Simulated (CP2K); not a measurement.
# Inner-shell spectrum of trifluorotoluene, part 2 of 2

Where do the core excitations of trifluorotoluene lie (F K edge), and which settings decide that?

CP2K 2026.2; core excitations of trifluorotoluene by linear-response TDDFT with core-valence separation.

So far. Step 4 (GW2X correction, F K edge): Against PBEh(45%) in aug-cc-pVDZ, the leading line moves by +6.41 eV, to 689.56 eV. Step 5 (Another functional, F K edge): Against PBEh(45%) in aug-cc-pVDZ, the leading line moves by +6.95 eV, to 690.10 eV; the strength of F1's goes from 0.0214 to 0.0378. The next line of F1 over the strength cut lies 2.81 eV higher, against 2.71.

### 6. Another basis, F K edge

Level of this step: core excitations by linear-response TDDFT with core-valence separation, all-electron GAPW, PBEh(45%) (CP2K).

Changed: basis from aug-cc-pVDZ to 6-31G*.

Input file run.inp:

```
&GLOBAL
  PROJECT mol
  RUN_TYPE ENERGY
  PRINT_LEVEL LOW
  PREFERRED_DIAG_LIBRARY SCALAPACK
&END GLOBAL
&FORCE_EVAL
  &DFT
    BASIS_SET_FILE_NAME EMSL_BASIS_SETS
    POTENTIAL_FILE_NAME POTENTIAL
    AUTO_BASIS RI_XAS MEDIUM
    CHARGE 0
    &MGRID
      CUTOFF 300
      REL_CUTOFF 50
      NGRIDS 5
    &END MGRID
    &QS
      METHOD GAPW
    &END QS
    &POISSON
      PERIODIC NONE
      PSOLVER WAVELET
    &END POISSON
    &SCF
      SCF_GUESS ATOMIC
      EPS_SCF 1.0E-07
      MAX_SCF 60
    &END SCF
    &XC
      &XC_FUNCTIONAL
        &HYB_GGA_XC_PBEH
          _BETA 0.45
        &END HYB_GGA_XC_PBEH
      &END XC_FUNCTIONAL
      &HF
        FRACTION 0.45
        &MEMORY
          MAX_MEMORY 6000
        &END MEMORY
      &END HF
    &END XC
    &XAS_TDP
      &DONOR_STATES
        DEFINE_EXCITED BY_INDEX
        ATOM_LIST 1
        STATE_TYPES 1s
        N_SEARCH 10
        LOCALIZE
      &END DONOR_STATES
      TAMM_DANCOFF T
      N_EXCITED 30
      GRID F 150 200
      &KERNEL
        RI_REGION 3
        &XC_FUNCTIONAL
          &HYB_GGA_XC_PBEH
            _BETA 0.45
          &END HYB_GGA_XC_PBEH
        &END XC_FUNCTIONAL
        &EXACT_EXCHANGE
          FRACTION 0.45
        &END EXACT_EXCHANGE
      &END KERNEL
    &END XAS_TDP
    &LOCALIZE
    &END LOCALIZE
  &END DFT
  &SUBSYS
    &CELL
      ABC 14 14 14
      PERIODIC NONE
    &END CELL
    &TOPOLOGY
      &CENTER_COORDINATES
      &END CENTER_COORDINATES
    &END TOPOLOGY
    &COORD
      F     2.740054    0.355654   -1.148011
      C     2.187737    0.034580    0.061945
      F     2.650041    0.981606    0.940260
      F     2.737922   -1.176663    0.400528
      C     0.681923    0.000064    0.028400
      C     0.009766   -1.181939   -0.302800
      C    -1.386776   -1.193359   -0.342720
      C    -2.109978   -0.031057   -0.058225
      C    -1.433586    1.150222    0.260385
      C    -0.038967    1.169092    0.303864
      H     0.575156   -2.087785   -0.515958
      H    -1.910936   -2.115732   -0.591043
      H    -3.199410   -0.047561   -0.081315
      H    -1.993292    2.057927    0.483801
      H     0.490347    2.084948    0.560891
    &END COORD
    &KIND F
      BASIS_SET 6-31G*
      POTENTIAL ALL
    &END KIND
    &KIND C
      BASIS_SET 6-31G*
      POTENTIAL ALL
    &END KIND
    &KIND H
      BASIS_SET 6-31G*
      POTENTIAL ALL
    &END KIND
  &END SUBSYS
&END FORCE_EVAL
```

Command:

```
OMP_NUM_THREADS=2 cp2k.psmp -i run.inp -o run.out
```

Numbers of over 12 decimals in the logs are rounded to 6 here.

What it wrote:

```text
 [... SCF ...]
 Total energy:                                              -568.714930
 [...]
  # Start of calculations for donor state of type 1s for atom   1 of kind F
    The following localized MO(s) have been associated with the donor state(s)
    based on the overlap with the components of a minimal STO basis:
                                             Spin   MO index     overlap(sum)
                                                1          3          0.99886
    The next best overlap for spin 1 is 0.00000 for MO with index    1
    Mulliken population analysis retricted to the associated MO(s) yields:
                                                  Spin  MO index     charge
                                                     1         3      0.999
    Calculations done:
    First singlet XAS excitation energy (eV):                682.895287
  !===========================================================================!
  !     End of TDDFPT driven X-rays absorption spectroscopy calculations      !
  !===========================================================================!
 ENERGY| Total FORCE_EVAL ( QS ) energy [hartree]           -568.714930
```

Wall time 82 s (2 threads of Arm Neoverse N1, shared host); peak memory 1.6 GiB; 2.2 min of CPU time.

Against PBEh(45%) in aug-cc-pVDZ, the leading line moves by -0.26 eV, to 682.89 eV. The next line of F1 over the strength cut lies 2.83 eV higher, against 2.71.

```
            atom  energy (eV)  states  strength, one atom
F1 (bonded to C)       682.89       1              0.0205
                       685.72       1              0.0246
                       686.71       1              0.0087
                       688.38       1              0.0050
```

### 7. A changed run, F K edge

In this try the input is made faulty on purpose, to show what that does.

Input file run.inp:

```
&GLOBAL
  PROJECT mol
  RUN_TYPE ENERGY
  PRINT_LEVEL LOW
  PREFERRED_DIAG_LIBRARY SCALAPACK
&END GLOBAL
&FORCE_EVAL
  &DFT
    BASIS_SET_FILE_NAME EMSL_BASIS_SETS
    POTENTIAL_FILE_NAME POTENTIAL
    AUTO_BASIS RI_XAS MEDIUM
    CHARGE 0
    &MGRID
      CUTOFF 300
      REL_CUTOFF 50
      NGRIDS 5
    &END MGRID
    &QS
      METHOD GAPW
    &END QS
    &POISSON
      PERIODIC NONE
      PSOLVER WAVELET
    &END POISSON
    &SCF
      SCF_GUESS RESTART
      EPS_SCF 1.0E-07
      MAX_SCF 60
    &END SCF
    &XC
      &XC_FUNCTIONAL
        &HYB_GGA_XC_PBEH
          _BETA 0.45
        &END HYB_GGA_XC_PBEH
      &END XC_FUNCTIONAL
      &HF
        FRACTION 0.45
        &MEMORY
          MAX_MEMORY 6000
        &END MEMORY
      &END HF
    &END XC
    &XAS_TDP
      &DONOR_STATES
        DEFINE_EXCITED BY_INDEX
        ATOM_LIST 1
        STATE_TYPES 1s
        N_SEARCH 10
      &END DONOR_STATES
      TAMM_DANCOFF T
      N_EXCITED 30
      GRID F 150 200
      &KERNEL
        RI_REGION 3
        &XC_FUNCTIONAL
          &HYB_GGA_XC_PBEH
            _BETA 0.45
          &END HYB_GGA_XC_PBEH
        &END XC_FUNCTIONAL
        &EXACT_EXCHANGE
          FRACTION 0.45
        &END EXACT_EXCHANGE
      &END KERNEL
    &END XAS_TDP
  &END DFT
  &SUBSYS
    &CELL
      ABC 14 14 14
      PERIODIC NONE
    &END CELL
    &TOPOLOGY
      &CENTER_COORDINATES
      &END CENTER_COORDINATES
    &END TOPOLOGY
    &COORD
      F     2.740054    0.355654   -1.148011
      C     2.187737    0.034580    0.061945
      F     2.650041    0.981606    0.940260
      F     2.737922   -1.176663    0.400528
      C     0.681923    0.000064    0.028400
      C     0.009766   -1.181939   -0.302800
      C    -1.386776   -1.193359   -0.342720
      C    -2.109978   -0.031057   -0.058225
      C    -1.433586    1.150222    0.260385
      C    -0.038967    1.169092    0.303864
      H     0.575156   -2.087785   -0.515958
      H    -1.910936   -2.115732   -0.591043
      H    -3.199410   -0.047561   -0.081315
      H    -1.993292    2.057927    0.483801
      H     0.490347    2.084948    0.560891
    &END COORD
    &KIND F
      BASIS_SET aug-cc-pVDZ
      POTENTIAL ALL
    &END KIND
    &KIND C
      BASIS_SET aug-cc-pVDZ
      POTENTIAL ALL
    &END KIND
    &KIND H
      BASIS_SET aug-cc-pVDZ
      POTENTIAL ALL
    &END KIND
  &END SUBSYS
&END FORCE_EVAL
```

What it wrote:

```text
 [... SCF ...]
 Total energy:                                              -568.793801
 [...]
  # Start of calculations for donor state of type 1s for atom   1 of kind F
    The following canonical MO(s) have been associated with the donor state(s)
    based on the overlap with the components of a minimal STO basis:
                                             Spin   MO index     overlap(sum)
                                                1          3          0.99779
    The next best overlap for spin 1 is 0.00000 for MO with index    1
    Mulliken population analysis retricted to the associated MO(s) yields:
                                                  Spin  MO index     charge
                                                     1         3      0.998
    Calculations done:
    First singlet XAS excitation energy (eV):                683.146889
  !===========================================================================!
  !     End of TDDFPT driven X-rays absorption spectroscopy calculations      !
  !===========================================================================!
 ENERGY| Total FORCE_EVAL ( QS ) energy [hartree]           -568.793801
```

Elapsed: 79 s, on 2 threads; peak memory 3.9 GiB.

The input has a fault: the core orbitals of equivalent atoms are not localised. Against PBEh(45%) in aug-cc-pVDZ, the leading lines stay where they were.

The donor orbital has only 100 % of its charge on the excited atom.

```
            atom  energy (eV)  states  strength, one atom
F1 (bonded to C)       683.15       1              0.0213
                       685.86       2              0.0120
                       685.99       1              0.0163
                       686.35       1              0.0032
```

### 8. The F K edge level by level

```
           level  exact exchange (%)  F1 (eV)
       PBEh(45%)                  45   683.15
       PBEh(60%)                  60   690.10
PBEh(45%) + GW2X                  45   689.56
```

Leading lines.

### 9. What came out

- F 1s ionisation energy, PBEh(45%) + GW2X: F1 693.06 eV
- F K edge, leading lines, PBEh(45%) + GW2X: F1 689.56 eV

In words: At the F K edge the leading line of F1 moves from 683.1 eV (PBEh(45%)) to 690.1 eV (PBEh(60%)); with GW2X it lies at 689.6 eV (PBEh(45%)). Lines are vertical, at one geometry, with no vibrational structure. GW2X ionisation energies and lines can be off by 1 to 2 eV either way, and a good line position may hide errors that cancel. Atoms with the same bonds but other surroundings in this conformer are left out. These values hold no scalar relativity, about 0.7 eV for F 1s. Rydberg lines, and the discretised continuum above threshold, depend on the basis and the box.

[Banner, clock and machine lines of the logs are left out without a mark of their own.]

[Logs are printed without paths, hosts, clocks, repeated set-up lines and the standing remarks that a program may print on its own settings, such as how far it seeks lower states.]

[Hosts, paths, dates, database ids (printed as entryN), source tags and the programs' standing remarks are cut or masked in the printed files.]
